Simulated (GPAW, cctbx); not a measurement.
## ZrHg3: deformation density and structure factors from DFT

Aim: compute the bonding part of the density of ZrHg3, find which reflections carry it, and see how it biases an ordinary refinement.

The structure was built from the Cu3Au structure type, with a starting volume within about 10 % of a database entry's, and then relaxed; it need not be the stable form. All numbers below are calculated.

## 1. Find the equilibrium geometry

The density hangs on the geometry, so cell and atoms are relaxed first, with the symmetry held. The cutoff is set higher than for the density because stress converges slowly with plane waves.

Settings: GPAW 26.7.0, PBE, 570 eV, 4×4×4 k-points, Fermi–Dirac width 0.1 eV, BFGS to 0.03 eV/Å.

```text
cell
1.0
     4.518701474    0.000000000    0.000000000
     0.000000000    4.518701474    0.000000000
     0.000000000    0.000000000    4.518701474
Zr Hg
1 3
Direct
0.000000000 0.000000000 0.000000000
0.000000000 0.500000000 0.500000000
0.500000000 0.000000000 0.500000000
0.500000000 0.500000000 0.000000000
```

```console
$ OMP_NUM_THREADS=1 mpirun -n 4 gpaw python run.py > gpaw.log
```

```text
BFGS:    0      -10.393117        0.431541
BFGS:    1      -10.400403        0.386631
BFGS:    2      -10.426598        0.043475
BFGS:    3      -10.427185        0.002434
cell  4.4582 4.4582 4.4582  90.00 90.00 90.00
volume 88.612 A^3, largest force 0.000 eV/A, largest stress 0.02 GPa
```

After 3 steps the volume has changed by -4.0 % and the energy by -0.034 eV; the largest stress left is 0.02 GPa. It took 51 s on 4 cores of Arm Neoverse N1 (shared host), peak memory 0.77 GiB.

Relaxed structure: Pm-3m (no. 221), a = 4.4582 Å, b = 4.4582 Å, c = 4.4582 Å, α = 90.00°, β = 90.00°, γ = 90.00°.

| atom | mult. | x | y | z |
| --- | --- | --- | --- | --- |
| Hg1 | 3 | 0 | 1/2 | 1/2 |
| Zr1 | 1 | 0 | 0 | 0 |

## 2. The all-electron density

X-rays see the whole electron density, so the PAW density is rebuilt with its core regions. Subtracting spherical free atoms from the same code cancels the cores and leaves the deformation density Δρ, the part due to bonding.

Settings: PBE, 450 eV, 5×5×5 k-points, Fermi–Dirac width 0.1 eV; primitive cell of 4 atoms.

```console
$ OMP_NUM_THREADS=1 mpirun -n 4 gpaw python run.py > gpaw.log
```

```text
|iter:   1|       0s |  -10.972799 | +0.04 |       |
|iter:   2|       1s |  -10.754106 | -1.82 | -1.39 |
|iter:   3|       2s |  -10.288687 | -2.02 | -1.46 |
...
|iter:   9|       8s |  -10.358386c| -5.64 | -4.32c|
|iter:  10|       9s |  -10.358385c| -6.83 | -4.96c|
|iter:  11|      10s |  -10.358385c| -7.61c| -5.47c|
```

```text
grid (48, 48, 48)  electrons 280.000  moved by bonding 0.815 e
deformation density beyond 0.5 A of the nuclei: max 0.041, min -0.097 e/A^3
atom        x       y       z   Voronoi charge  moment
Hg1    0.0000  0.5000  0.5000      0.027       0.00
Hg2    0.5000  0.0000  0.5000      0.027       0.00
Hg3    0.5000  0.5000  0.0000      0.027       0.00
Zr4    0.0000  0.0000  0.0000     -0.081       0.00
mean inner potential of superposed free atoms 23.838 V
total magnetic moment 0.000 muB
```

Deformation density in a plane through the shortest contact of the Hg atom at the origin, in 0.01 e/Å³ (clipped at ±99); x from -1.6 to 4.8 Å, y from 2.4 down to -2.4 Å:

```text
  2   1  -3  -3  -1  -4  -2   0   0  -2  -4  -1  -3  -3   1   2
  2   2   1  -1  -2  -1  -1   0   0  -1  -1  -2  -1   1   2   2
  2   2   2   2   1   0   0   0   0   0   0   1   2   2   2   2
  2   2   2   0  -1  -1   0   0   0   0  -1  -1   0   2   2   2
  2   2  -3  -4  -2  -4  -2   0   0  -2  -4  -2  -4  -3   2   2
  2   0  -4   3   .  -2  -4   0   0  -4  -2   .   3  -4   0   2
  1  -1  -2   .   .   2  -4   1   1  -4   2   .   .  -2  -1   1
  1  -1  -3  -5   .  -1  -4   2   2  -4  -1   .  -5  -3  -1   1
  0  -1  -4  -3  -2  -4   0   2   2   0  -4  -2  -3  -4  -1   0
  0   0  -1  -1  -1   1   2   2   2   2   1  -1  -1  -1   0   0
  0   0   0   1   2   2   2   2   2   2   2   2   1   0   0   0
  0   0  -1  -2  -2   0   2   2   2   2   0  -2  -2  -1   0   0
  0  -1  -4  -2  -2  -4  -1   2   2  -1  -4  -2  -2  -4  -1   0
```

Atoms in or within 0.15 Å of the plane: Hg (0.0, 0.0), Hg (3.1, 0.0) Å. Dots mark points within about 0.45 Å of a nucleus; large values next to them are atomic features.

Zr gains most (-0.08 e) and Hg loses most (+0.03 e), which isn't the order of electronegativity: valence and coordination count too, and Voronoi cells cut space at the midplane whatever the atoms' sizes. Along the shortest contact from the Hg atom at the map's origin, Hg–Hg at 3.15 Å, Δρ is +0.01 e/Å³ at the midpoint: little piles up between the atoms, as is usual in a metallic crystal, which this run finds. At the midpoints of other shortest contacts it is +0.02 (Hg–Zr, 3.15 Å) e/Å³. Point values carry grid noise of about 0.01 e/Å³. The run needed 11 iterations, 21 s.

## 3. Structure factors

The Fourier components of Δρ, added to those of the free atoms, give the static X-ray structure factors; the Mott–Bethe relation turns them into the Fourier components V of the potential that fast electrons feel.

```text
static structure factors of the conventional cell: F in electrons, V (Mott-Bethe) in volts
   h  k  l      d  |F| table  |F| free   |F| DFT   change   |V| free  |V| DFT  change %
   0  1  0  4.4582    39.475    39.409    39.208   -0.201     0.607    0.814     34.1
   0  1  1  3.1524    38.180    38.153    38.156    0.003     0.949    0.948     -0.1
   1  1  1  2.5739   237.206   237.154   236.753   -0.401    14.684   14.821      0.9
   0  2  0  2.2291   228.466   228.355   228.044   -0.310    13.274   13.354      0.6
   0  2  1  1.9938    34.813    34.796    34.755   -0.041     1.070    1.079      0.8
   1  2  1  1.8201    33.967    33.916    33.887   -0.029     1.042    1.048      0.5
   0  2  2  1.5762   203.273   203.034   203.149    0.115     9.891    9.876     -0.1
   1  2  2  1.4861    31.860    31.748    31.729   -0.019     0.943    0.945      0.2
   0  3  0  1.4861    31.860    31.748    31.844    0.096     0.943    0.932     -1.2
   0  3  1  1.4098    31.250    31.138    31.155    0.018     0.911    0.909     -0.2
   1  3  1  1.3442   189.943   189.790   189.899    0.109     8.432    8.421     -0.1
   2  2  2  1.2870   186.155   186.043   186.191    0.148     8.050    8.037     -0.2
   0  3  2  1.2365    29.608    29.531    29.596    0.064     0.828    0.823     -0.6
   1  3  2  1.1915    29.114    29.056    29.077    0.021     0.804    0.802     -0.2
```

The largest X-ray change is -0.40 e on 111, 0.2 % of |F|. For electrons V goes as (Z − F)/g², so a change of F counts against Z − F, which is small at low angle and wherever the atoms' terms cancel: |V| of 010 moves by +34.1 % (0.61 to 0.81 V) against -0.5 % in |F|. The last three rows still change by up to 0.15 e, so the effect has not died out in this range. The tabulated Hartree–Fock atoms differ from the free DFT atoms by up to 0.24 e, so the choice of reference atom matters too.

## 4. The functional ladder

The same geometry is run with other functionals, to see whether the bonding signal is larger than the spread between approximations. Free atoms are LDA for LDA and PBE otherwise; meta-GGAs and hybrids keep PBE cores. Any other changed setting is in the row's label.

```csv
run,ΔF 111 (e),ΔF 020 (e),ΔF 010 (e),q(Zr) (e),moved (e),time
PBE,-0.401,-0.310,-0.201,-0.081,0.815,21 s
LDA,-0.405,-0.325,-0.180,-0.059,0.796,23 s
r2SCAN,-0.352,-0.267,-0.171,-0.025,0.800,2.1 min
```

At the base's settings ΔF(111) spans -0.405 to -0.352 e, a spread of 13 % of the PBE value; over the three listed reflections the spread is at most 19 %, so sign and size hold across the functionals. Times are from shared hosts.

## 5. Refining ordinary atoms against data with bonding

Routine crystallography fits spherical atoms. To see the bias, intensities are simulated from tabulated atoms plus the DFT change ΔF, so that bonding alone can misfit (5742 reflections of the full sphere, merged to the counts below, to 0.4 Å, 0.5 % proportional noise plus counting noise, assumed isotropic U as listed, Δρ smeared by the mean U) and refined with cctbx over different ranges.

| range | data | R1 | GooF | U Hg1 (true 0.0046) | U Zr1 (true 0.0061) | largest shift (Å) | Δρ max, min (e/Å³) |
| --- | --- | --- | --- | --- | --- | --- | --- |
| all data | 186 | 0.0021 | 0.99 | 0.0046 | 0.0061 | 0.0000 | 0.30, -0.69 |
| low resolution, d > 0.84 | 30 | 0.0015 | 0.96 | 0.0046 | 0.0061 | 0.0000 | 0.08, -0.15 |
| high order, d < 0.75 | 147 | 0.0026 | 1.02 | 0.0046 | 0.0061 | 0.0000 | 0.26, -0.57 |
| occupancies free, d > 0.7 | 45 | 0.0013 | 0.85 | 0.0046 | 0.0061 | 0.0000 | 0.11, -0.15 |

With all data GooF is 0.99, so at this noise the bonding hardly shows; the top residual peak, near noise level, lies 1.71 Å from Hg and 1.71 Å from Hg. No U is off by more than 3 s.u. at low resolution. Symmetry fixes every coordinate, so the shifts are zero by construction. With Hg1 held at 1 and the scale free, the other occupancies refine to Zr1 0.999(0.001), within three s.u. of full.

## 6. Answer

Bonding moves 0.81 e in the primitive cell of ZrHg3 and changes the structure factors of the conventional cell in the table above by at most 0.40 e (111, 0.2 %), and among reflections above 2 % of the strongest by up to 0.5 % (010). The shortest bond, Hg–Hg, has Δρ = +0.01 e/Å³ at its midpoint, with no localised bond charge. At the base's settings ΔF(111) spans -0.405 to -0.352 e, a spread of 13 % of the PBE value; over the three listed reflections the spread is at most 19 %, so sign and size hold across the functionals. With all data GooF is 0.99, so at this noise the bonding hardly shows. Limits: static density, frozen cores, no spin–orbit coupling.

[Outputs are excerpts: Python notices, other lines and further rows are left out; steps that failed or that the build refused (PBEsol, TPSS) are not shown.]

[Logs are printed without paths, hosts, clocks, repeated set-up lines and the standing remarks that a program may print on its own settings, such as how far it seeks lower states.]
